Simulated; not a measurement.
**Metal on semiconductor: SiC/MoS2/Zr**

Is SiC/MoS2/Zr a contact for electrons or for holes? The semiconductor is SiC zinc blende(111), undoped, with its far face capped by hydrogen, and the metal is Zr hcp(0001), with MoS2 3R layers between them (two layers in the relaxed core). After relaxation the nearest pair at the metal is Zr–S at 2.61 Å, along the normal. The common net has a side of 3.097 Å, which strains the semiconductor by +0.0 %, the layer between by -2.3 % and the metal by -4.1 %, against typed lattice constants near PBE's. The first steps treat the bulk crystals alone.

Calculated with an electronic-structure code; PBE+D3(BJ) DFT, plane waves, PAW files, in the first sound run; inputs show where later runs differ.

## (1) The structure

It takes space group F-43m (No. 216, cubic). Conventional cell: a = 4.380 Å, b = 4.380 Å, c = 4.380 Å, α = 90.00°, β = 90.00°, γ = 90.00°. Si has 4 C at 1.90 Å nearest. Nearest to C lie 4 Si at 1.90 Å. Farther neighbours are not listed.

Coordinates:

```cif
data_structure
_symmetry_space_group_name_H-M 'P 1'
_symmetry_Int_Tables_number 1
_cell_length_a 3.0970
_cell_length_b 3.0970
_cell_length_c 7.5866
_cell_angle_alpha 90.000
_cell_angle_beta 90.000
_cell_angle_gamma 120.000
_cell_volume 63.02
loop_
_atom_site_label
_atom_site_type_symbol
_atom_site_fract_x
_atom_site_fract_y
_atom_site_fract_z
_atom_site_occupancy
Si1 Si 0.00000 0.00000 0.00000 1
C2 C 0.00000 0.00000 0.25000 1
Si3 Si 0.33333 0.66667 0.33333 1
C4 C 0.33333 0.66667 0.58333 1
Si5 Si 0.66667 0.33333 0.66667 1
C6 C 0.66667 0.33333 0.91667 1
```

## (2) The strained electrode, 6 atoms, electrode SiC zinc blende(111)

The electrode is held to the junction's net and relaxed along the normal; its spacing is used for the ideal lead layers.

File input.yaml:

```yaml
crystal:
  lattice:
    - [3.097, 0.0, 0.0]
    - [-1.5485, 2.6820806755, 0.0]
    - [0.0, 0.0, 7.5866014998]
  atoms:
    - { symbol: Si, position: [0.0, 0.0, 0.0] }
    - { symbol: C, position: [0.0, 0.0, 0.25] }
    - { symbol: Si, position: [0.3333333333, 0.6666666667, 0.3333333333] }
    - { symbol: C, position: [0.3333333333, 0.6666666667, 0.5833333333] }
    - { symbol: Si, position: [0.6666666667, 0.3333333333, 0.6666666667] }
    - { symbol: C, position: [0.6666666667, 0.3333333333, 0.9166666667] }
kpoints:
  mp_grid: { grid: [12, 12, 4] }
scf:
  occupations: { method: fermi_dirac, width: 0.1 }
  max_iter: 150
hamiltonian:
  xc: pbe
  dispersion: d3bj
relax:
  f_tol: 0.01
  max_steps: 40
  cell: { fix: [a, b, angles] }
```

Run with:

```console
$ dft run input.yaml --threads 4 --pin off --max-ram 12288MiB --backend cpu --events-out ev --progress --plain --runs-dir out
```

Numbers of over 12 decimals in the logs are rounded to 6 here.

Log:

```text
Engine: dft, x86_64-unknown-linux-gnu
Pseudopotentials: kind: paw
Pseudopotential: Si, paw, valence charge 4, recommended cutoff 420 eV (normal), Si.paw
Pseudopotential: C, paw, valence charge 4, recommended cutoff 420 eV (normal), C.paw
Functional definition: PBE
  parameter kappa = 0.804
  parameter beta = 0.066725
  exchange = pbe_x(kappa = kappa, mu = beta*pi^2/3)
  correlation = pbe_c(beta = beta)
Crystal: 6 atoms, lattice volume = 63.017 Å³
Basis set: ecut = 420 eV, 1225 PW (Γ), exchange–correlation on 48×48×108 points (8 copies of the dense FFT grid, shifted against one another)
Bands: 18, of which v1, the nominal top of the filled ones, is band 12 counted from 1 (11 counted from 0)
Symmetry: 18 space group operations
Space group: R3m (ITA 160), of the structure as read, at distance tolerance 4.0e-5 Å
k-points: 69 of 576 (time reversal used)
Non-local potential: Si, projectors of the file, l = 0: 2, l = 1: 2, l = 2: 2
Non-local potential: C, projectors of the file, l = 0: 2, l = 1: 2, l = 2: 1
PAW form: soft (Blöchl's): semilocal exchange-correlation on the pseudo side does not see the compensation charge
PAW one-centre angular grid: Si, 110 points (default); XC on 64 Gauss nodes
PAW one-centre angular grid: C, 110 points (default); XC on 64 Gauss nodes
Initial density: superposition of atomic densities (neutral atoms: chi_scale 0, normalization atom), corrected by the library's trained network
Initial wavefunctions: pseudopotential atomic-orbital guess
Functional: x = pbe(κ = 0.804, μ = 0.219515), c = pbe(β = 0.066725)
SCF iter   1: F=—  HF=-2663.260620 eV  |F-HF|=—  |Δ(HF+E_count)|=         —  Δρ=2.38e-3  dr2=3.80e-3  ethr=1.77e-3  ⟨swp⟩=5.7  Hψ=7146  notcnv=0
preconditioner: auto → none  [insulator: Δε(μ)=1.348 eV  Ē_g=11.854 eV  σ=0.100 eV  W_gap=1.00  n_scr=4 (ndim 8)  ℏωp=22.9 eV  f_vac=0.000  D(μ)=0.00/eV (n_scr^D=0)  ε∞_Penn≈4.7]
SCF iter   2: F=—  HF=-2663.260552 eV  |F-HF|=—  |Δ(HF+E_count)|=   6.75e-5  Δρ=5.54e-4  dr2=5.85e-5  ethr=1.58e-5  ⟨swp⟩=2.3  Hψ=2588  notcnv=0
SCF iter   3: F=—  HF=-2663.260716 eV  |F-HF|=—  |Δ(HF+E_count)|=   1.64e-4  Δρ=2.58e-4  dr2=1.20e-5  ethr=2.44e-7  ⟨swp⟩=2.8  Hψ=1980  notcnv=0
iter 4 did not close the SCF: its close was put off for the readings that it lacked (scf_convergence_deferred on its scf_iter line)
SCF iter   4: F=-2663.260763 eV  HF=-2663.260762 eV  |F-HF|=1.88e-7  |Δ(HF+E_count)|=   4.61e-5  Δρ=1.36e-5  dr2=5.17e-8  ethr=5.01e-8  ⟨swp⟩=2.0  Hψ=1946  notcnv=0
iter 5 did not close the SCF: its close was put off for the readings that it lacked (scf_convergence_deferred on its scf_iter line)
SCF iter   5: F=-2663.260763 eV  HF=-2663.260763 eV  |F-HF|=7.41e-10  |Δ(HF+E_count)|=   2.12e-7  Δρ=1.49e-6  dr2=9.24e-10  ethr=2.16e-10  ⟨swp⟩=2.0  Hψ=1968  notcnv=0
SCF iter   6: F=-2663.260763 eV  HF=-2663.260763 eV  |F-HF|=2.82e-11  |Δ(HF+E_count)|=  8.76e-10  Δρ=2.40e-7  dr2=2.15e-11  ethr=3.85e-12  ⟨swp⟩=1.4  Hψ=3466  notcnv=0
SCF 1 converged in 6 iterations: F = -2663.260763 eV  dr2 = 2.15e-11
  greatest PAW one-centre occupation: 0.643 electrons in one spin orbital (limit 2), on the C atom at site 5 (counted from 0), in its partial waves of l = 0
relax step   1: F+E_penalty+E_count = -2663.26076253 eV  Δ(F+E_penalty+E_count) = +0.000e0 eV  max|allowed force component| = 5.993e-4 eV/Å  Δτ_max = 0.0000 Å  P = -4.555 GPa  Ω = 63.017 Å³  fix = [a, b, alpha, beta, gamma]  reactions: a -4.542, b -4.542 GPa  (6 SCF iters, dr2 threshold 1.00e-7 eV, accepted)
Crystal: 6 atoms, lattice volume = 62.565 Å³
Basis set: ecut = 420 eV, 1213 PW (Γ), exchange–correlation on 48×48×108 points (8 copies of the dense FFT grid, shifted against one another)
Initial density: handed on by an earlier stage of this run
Initial wavefunctions: those handed on with the density
iter 1 solved again at ethr=1.15e-5 eV; its pass at ethr=3.10e-3 eV (dr2=2.77e-3 eV) is discarded
SCF iter   1: F=—  HF=-2663.269685 eV  |F-HF|=—  |Δ(HF+E_count)|=         —  Δρ=2.01e-3  dr2=2.86e-3  ethr=1.15e-5  ⟨swp⟩=2.8  Hψ=7187  notcnv=0
preconditioner: auto → none  [insulator: Δε(μ)=1.332 eV  Ē_g=11.925 eV  σ=0.100 eV  W_gap=1.00  n_scr=4 (ndim 8)  ℏωp=23.0 eV  f_vac=0.000  D(μ)=0.00/eV (n_scr^D=0)  ε∞_Penn≈4.7]
SCF iter   2: F=—  HF=-2663.268825 eV  |F-HF|=—  |Δ(HF+E_count)|=   8.60e-4  Δρ=4.85e-4  dr2=1.13e-4  ethr=1.15e-5  ⟨swp⟩=2.1  Hψ=1886  notcnv=0
SCF iter   3: F=—  HF=-2663.268824 eV  |F-HF|=—  |Δ(HF+E_count)|=   1.59e-6  Δρ=1.54e-4  dr2=7.55e-6  ethr=4.73e-7  ⟨swp⟩=2.2  Hψ=2070  notcnv=0
iter 4 did not close the SCF: its close was put off for the readings that it lacked (scf_convergence_deferred on its scf_iter line)
SCF iter   4: F=-2663.268825 eV  HF=-2663.268825 eV  |F-HF|=1.08e-7  |Δ(HF+E_count)|=   1.43e-6  Δρ=2.11e-5  dr2=1.06e-7  ethr=3.15e-8  ⟨swp⟩=2.0  Hψ=2070  notcnv=0
iter 5 did not close the SCF: its close was put off for the readings that it lacked (scf_convergence_deferred on its scf_iter line)
SCF iter   5: F=-2663.268825 eV  HF=-2663.268825 eV  |F-HF|=1.18e-9  |Δ(HF+E_count)|=   1.19e-7  Δρ=1.90e-6  dr2=1.08e-9  ethr=4.43e-10  ⟨swp⟩=2.5  Hψ=2038  notcnv=0
SCF iter   6: F=-2663.268825 eV  HF=-2663.268825 eV  |F-HF|=1.32e-11  |Δ(HF+E_count)|=   1.38e-9  Δρ=1.92e-7  dr2=9.18e-12  ethr=4.48e-12  ⟨swp⟩=1.0  Hψ=3506  notcnv=0
SCF 2 converged in 6 iterations: F = -2663.268825 eV  dr2 = 9.18e-12
  greatest PAW one-centre occupation: 0.644 electrons in one spin orbital (limit 2), on the C atom at site 5 (counted from 0), in its partial waves of l = 0
relax step   2: F+E_penalty+E_count = -2663.26882530 eV  Δ(F+E_penalty+E_count) = -8.063e-3 eV  max|allowed force component| = 5.768e-2 eV/Å  Δτ_max = 0.0033 Å  P = -3.047 GPa  Ω = 62.565 Å³  energy of the carried Pulay correction = +8.085e-4 eV  fix = [a, b, alpha, beta, gamma]  reactions: a -4.094, b -4.094 GPa  (6 SCF iters, dr2 threshold 6.00e-7 eV, accepted)
Crystal: 6 atoms, lattice volume = 62.492 Å³
iter 1 solved again at ethr=3.71e-7 eV; its pass at ethr=3.10e-3 eV (dr2=8.91e-5 eV) is discarded
SCF iter   1: F=—  HF=-2663.269323 eV  |F-HF|=—  |Δ(HF+E_count)|=         —  Δρ=3.84e-4  dr2=9.75e-5  ethr=3.71e-7  ⟨swp⟩=2.8  Hψ=6920  notcnv=0
preconditioner: auto → none  [insulator: Δε(μ)=1.306 eV  Ē_g=11.926 eV  σ=0.100 eV  W_gap=1.00  n_scr=4 (ndim 8)  ℏωp=23.0 eV  f_vac=0.000  D(μ)=0.00/eV (n_scr^D=0)  ε∞_Penn≈4.7]
SCF iter   2: F=—  HF=-2663.269301 eV  |F-HF|=—  |Δ(HF+E_count)|=   2.19e-5  Δρ=9.94e-5  dr2=4.61e-6  ethr=3.71e-7  ⟨swp⟩=2.1  Hψ=1891  notcnv=0
iter 3 did not close the SCF: its close was put off for the readings that it lacked (scf_convergence_deferred on its scf_iter line)
SCF iter   3: F=-2663.269300 eV  HF=-2663.269300 eV  |F-HF|=9.92e-9  |Δ(HF+E_count)|=   1.41e-6  Δρ=2.48e-5  dr2=1.96e-7  ethr=1.92e-8  ⟨swp⟩=2.7  Hψ=2085  notcnv=0
iter 4 did not close the SCF: its close was put off for the readings that it lacked (scf_convergence_deferred on its scf_iter line)
SCF iter   4: F=-2663.269300 eV  HF=-2663.269300 eV  |F-HF|=3.39e-9  |Δ(HF+E_count)|=   3.66e-9  Δρ=4.71e-6  dr2=5.79e-9  ethr=8.15e-10  ⟨swp⟩=2.1  Hψ=2074  notcnv=0
iter 5 did not close the SCF: its close was put off for the readings that it lacked (scf_convergence_deferred on its scf_iter line)
SCF iter   5: F=-2663.269300 eV  HF=-2663.269300 eV  |F-HF|=1.11e-10  |Δ(HF+E_count)|=   3.74e-9  Δρ=5.50e-7  dr2=9.88e-11  ethr=2.41e-11  ⟨swp⟩=2.9  Hψ=2192  notcnv=0
SCF iter   6: F=-2663.269300 eV  HF=-2663.269300 eV  |F-HF|=2.27e-12  |Δ(HF+E_count)|=  1.28e-10  Δρ=8.88e-8  dr2=2.14e-12  ethr=1.00e-12  ⟨swp⟩=1.0  Hψ=3585  notcnv=0
SCF 3 converged in 6 iterations: F = -2663.269300 eV  dr2 = 2.14e-12
relax step   3: F+E_penalty+E_count = -2663.26929957 eV  Δ(F+E_penalty+E_count) = -4.743e-4 eV  max|allowed force component| = 3.655e-2 eV/Å  Δτ_max = 0.0003 Å  P = -2.797 GPa  Ω = 62.492 Å³  energy of the carried Pulay correction = +9.389e-4 eV  fix = [a, b, alpha, beta, gamma]  reactions: a -4.074, b -4.074 GPa  (6 SCF iters, dr2 threshold 6.00e-7 eV, accepted)
[...]
relax step   4: F+E_penalty+E_count = -2663.26942675 eV  Δ(F+E_penalty+E_count) = -1.272e-4 eV  max|allowed force component| = 3.364e-5 eV/Å  Δτ_max = 0.0009 Å  P = -2.755 GPa  Ω = 62.481 Å³  energy of the carried Pulay correction = +9.581e-4 eV  fix = [a, b, alpha, beta, gamma]  reactions: a -4.132, b -4.132 GPa  (6 SCF iters, dr2 threshold 1.46e-7 eV, accepted)
Initial wavefunctions: pseudopotential atomic-orbital guess (no wavefunctions were taken with the density)
iter 1 solved again at ethr=7.85e-8 eV; its pass at ethr=3.10e-3 eV (dr2=1.88e-5 eV) is discarded
SCF iter   1: F=—  HF=-2663.268558 eV  |F-HF|=—  |Δ(HF+E_count)|=         —  Δρ=4.28e-5  dr2=1.56e-7  ethr=7.85e-8  ⟨swp⟩=3.0  Hψ=10467  notcnv=0
preconditioner: auto → none  [insulator: Δε(μ)=1.310 eV  Ē_g=11.926 eV  σ=0.100 eV  W_gap=1.00  n_scr=4 (ndim 8)  ℏωp=23.0 eV  f_vac=0.000  D(μ)=0.00/eV (n_scr^D=0)  ε∞_Penn≈4.7]
SCF iter   2: F=—  HF=-2663.268567 eV  |F-HF|=—  |Δ(HF+E_count)|=   8.76e-6  Δρ=2.16e-5  dr2=3.44e-8  ethr=6.49e-10  ⟨swp⟩=2.0  Hψ=2062  notcnv=0
SCF iter   3: F=—  HF=-2663.268567 eV  |F-HF|=—  |Δ(HF+E_count)|=   1.42e-7  Δρ=3.02e-6  dr2=1.10e-9  ethr=1.43e-10  ⟨swp⟩=2.0  Hψ=2041  notcnv=0
SCF iter   4: F=—  HF=-2663.268567 eV  |F-HF|=—  |Δ(HF+E_count)|=   2.62e-9  Δρ=5.22e-7  dr2=6.34e-11  ethr=4.59e-12  ⟨swp⟩=2.2  Hψ=1993  notcnv=0
iter 5 did not close the SCF: its close was put off for the readings that it lacked (scf_convergence_deferred on its scf_iter line)
SCF iter   5: F=-2663.268567 eV  HF=-2663.268567 eV  |F-HF|=4.55e-13  |Δ(HF+E_count)|=  3.59e-11  Δρ=9.52e-8  dr2=2.09e-12  ethr=1.00e-12  ⟨swp⟩=1.0  Hψ=1242  notcnv=0
SCF iter   6: F=-2663.268567 eV  HF=-2663.268567 eV  |F-HF|=9.09e-13  |Δ(HF+E_count)|=  2.73e-12  Δρ=1.43e-8  dr2=3.92e-14  ethr=1.00e-12  ⟨swp⟩=2.3  Hψ=3641  notcnv=0
SCF 5 converged in 6 iterations: F = -2663.268567 eV  dr2 = 3.92e-14
relax step   5: F+E_penalty+E_count = -2663.26856672 eV  Δ(F+E_penalty+E_count) = +8.600e-4 eV  max|allowed force component| = 2.372e-5 eV/Å  Δτ_max = 0.0000 Å  P = -2.779 GPa  Ω = 62.481 Å³  fix = [a, b, alpha, beta, gamma]  reactions: a -4.147, b -4.147 GPa  stress off target by 4.38e-2 GPa on what of the cell is left free  SCF on the basis re-selected at this cell (its energy is not comparable with the rows above)  (6 SCF iters)
basis re-selected at this cell: Δ(F+E_penalty+E_count) = +8.600e-4 eV, ΔP = -0.024 GPa vs the last step (what re-selecting the basis moved, of the pressure what is left beyond the Pulay correction that the steps carried, after the strain that the cell walked since its last selection, with what the two solves' SCF thresholds leave and, on support functions, any second-order correction that the steps lacked; it is no m [...]
SCF converged after 6 iterations
Free energy (F): -2663.268567 eV
Harris-Foulkes:  -2663.268567 eV  (|F-HF|=9.09e-13)
Internal energy: -2663.268509 eV  (E = F + TS)
E sigma→0 (E₀):  -2663.268538 eV
Entropy (-TS):   -0.000058 eV (-0.010 meV/atom)
Fermi energy:    10.176135 eV
--- Per-component energies (eV) ---
  E_band       = 84.528992
  E_kinetic    = 406.109928
  E_local      = -314.411679  (includes V_loc(G=0)·N_el)
  E_nonlocal   = 155.304386
  E_hartree    = 96.363201
  E_xc         = -316.159897
  E_vxc        = -327.654188  (∫ρ·V_xc dr)
  E_paw        = -1836.181370  (= ΣΔE_a)
  E_vpaw       = -27.545893  (= ΣTr[D̂ρ^β])
  E_aug_tail   = 0.000035  (compensation charges beyond the density's cutoff)
  E_ewald      = -852.497801
  E_disp       = -1.795312  (pairwise vdW)
  E_smearing   = -0.000058  (= −TS)
  E_closure    = 0.000000  (closes the sum)
  Σ components = -2663.268567   (vs F -2663.268567, Δ=0.00e0)
--- Forces (eV/Å), atoms counted from 1 ---
  atom   1  Si    -0.00000000     0.00000000     0.00002386
  atom   2  C      0.00000000    -0.00000000    -0.00002359
  atom   3  Si    -0.00000000     0.00000000     0.00002386
  atom   4  C      0.00000000    -0.00000000    -0.00002359
  atom   5  Si     0.00000000     0.00000000     0.00002386
  atom   6  C      0.00000000    -0.00000000    -0.00002359
  max |Σ_I F_I| component: 8.15e-7 eV/Å
--- Stress (GPa, compression-positive) ---
       -4.146619      -0.000000      -0.000000
        0.000000      -4.146619       0.000000
       -0.000000       0.000000      -0.043770
  P = ⅓ Tr σ = -2.7790 GPa (-27.790 kbar)
--- Relaxed structure (4 steps of the walk, 4 accepted, 1 SCFs on fresh bases) ---
  F+E_penalty+E_count = -2663.26856672 eV   max|allowed force component| = 2.372e-5 eV/Å   (the final SCF, on the basis selected at the relaxed cell)
  cell:  # Å, volume = 62.4813 Å³
    - [3.097000, 0, 0]
    - [-1.548500, 2.682081, 0]
    - [0, 0, 7.522069]
  atoms:
    - { symbol: Si, position: [-1.025446315138081e-19, 0, -0.000279886] }
    - { symbol: C, position: [1.0254463151380812e-19, 0, 0.250280] }
    - { symbol: Si, position: [0.333333, 0.666667, 0.333053] }
    - { symbol: C, position: [0.333333, 0.666667, 0.583613] }
    - { symbol: Si, position: [0.666667, 0.333333, 0.666387] }
    - { symbol: C, position: [0.666667, 0.333333, 0.916947] }
```

Wall time 5.6 s (4 threads of Intel Xeon Platinum 8559C (Emerald Rapids), shared host); peak memory 0.48 GiB; 20 s of CPU time.

Step by step:

| step | energy less that of the first step (eV) | largest force component (eV/Å) | pressure (GPa) | volume (Å³) |
| --- | --- | --- | --- | --- |
| 1 | 0.0000 | 0.0006 | -4.55 | 63.02 |
| 2 | -0.0081 | 0.0577 | -3.05 | 62.56 |
| 3 | -0.0085 | 0.0365 | -2.80 | 62.49 |
| 4 | -0.0087 | 0.0000 | -2.76 | 62.48 |
| 5* | -0.0078 | 0.0000 | -2.78 | 62.48 |

Relaxation steps marked * repeat the geometry before them on a plane-wave basis chosen anew for their cell, so energy and pressure can jump there.

Forces are held to the 18 operations that the run works with; a distortion that breaks them can't arise in this run.

| cell as run | before | after | change |
| --- | --- | --- | --- |
| a (Å) | 3.097 | 3.097 | -0.0 % |
| b (Å) | 3.097 | 3.097 | -0.0 % |
| c (Å) | 7.587 | 7.522 | -0.9 % |
| volume (Å³/atom) | 10.50 | 10.41 | -0.9 % |

Final coordinates:

```cif
data_structure
_symmetry_space_group_name_H-M 'P 1'
_symmetry_Int_Tables_number 1
_cell_length_a 3.0970
_cell_length_b 3.0970
_cell_length_c 7.5221
_cell_angle_alpha 90.000
_cell_angle_beta 90.000
_cell_angle_gamma 120.000
_cell_volume 62.48
loop_
_atom_site_label
_atom_site_type_symbol
_atom_site_fract_x
_atom_site_fract_y
_atom_site_fract_z
_atom_site_occupancy
Si1 Si 0.00000 0.00000 0.99972 1
C2 C 0.00000 0.00000 0.25028 1
Si3 Si 0.33333 0.66667 0.33305 1
C4 C 0.33333 0.66667 0.58361 1
Si5 Si 0.66667 0.33333 0.66639 1
C6 C 0.66667 0.33333 0.91695 1
```

Numbers from this step:

```
free energy  : -2663.2686 eV
Fermi energy : 10.18 eV
pressure     : -2.779 GPa
```

The relaxation ends with a largest force component of 2.4e-5 eV/Å.

(Continued in part 2 of 5.)

[Logs are printed without paths, hosts, clocks, repeated set-up lines and the standing remarks that a program may print on its own settings, such as how far it seeks lower states.]

[Hosts, paths, dates, database ids (printed as entryN), source tags and the programs' standing remarks are cut or masked in the printed files.]
